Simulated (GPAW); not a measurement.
Records of electronic-structure calculations.

```
! title: In2SSe monolayer: work function by functional and basis
! method: GPAW, PAW setups; slab in vacuum (and 2 further levels or steps)
! program: GPAW 26.7.0
! settings of one run: mode pw, cutoff 400 eV, PBE, k mesh (9, 9), fermi-dirac smearing, smearing width 0.05 eV, nbands 160, dipole on, probe 4.8 Å, vac 7 Å
! cost: 9 runs, 17 min in all on 1 thread of Arm Neoverse V2, shared host (the runs of this entry)
! notes: The levels nearest the Fermi level on the mesh lie 1.54 eV apart, so the slab is gapped there: the smearing puts the Fermi level inside the gap, and from either face the ionisation energy is the work function plus 0.84 eV. Both are Kohn-Sham levels on the mesh, and semilocal gaps are too small, so the affinity tends to come out too large and the ionisation energy too small. Work functions of a gapped slab move with the place of the Fermi level in the gap; over the runs without a planted fault the highest filled level on the mesh lies 6.12 (lcao) to 6.64 eV (vdW-DF2) under the upper vacuum level. The relaxation of atoms and cell ran in a fully periodic cell without the dipole layer, so the atoms of this polar layer felt a small spurious field. The layer’s cell and atoms come from the relaxation; spin-orbit coupling and temperature are left out.
! work function, upper and lower face (Fermi level placed in the gap by the smearing): 5.416 and 5.199 eV
! ionisation energy from the upper face (highest filled level on the mesh): 6.25 eV
! electron affinity from the upper face (lowest empty Kohn-Sham level on the mesh): 4.72 eV
! dipole along the normal: -0.0165 e Å
CELL_PARAMETERS angstrom
3.99315 0.00000 0.00000
-1.99658 3.45817 0.00000
0.00000 0.00000 19.26860
ATOMIC_POSITIONS crystal
Se 0.33333 0.66667 0.36329
In 0.00000 0.00000 0.43180
In 0.00000 0.00000 0.57795
S 0.33333 0.66667 0.63672
```

[Logs are printed without paths, hosts, clocks, repeated set-up lines and the standing remarks that a program may print on its own settings, such as how far it seeks lower states.]

[Hosts, paths, dates, database ids (printed as entryN), source tags and the programs' standing remarks are cut or masked in the printed files.]
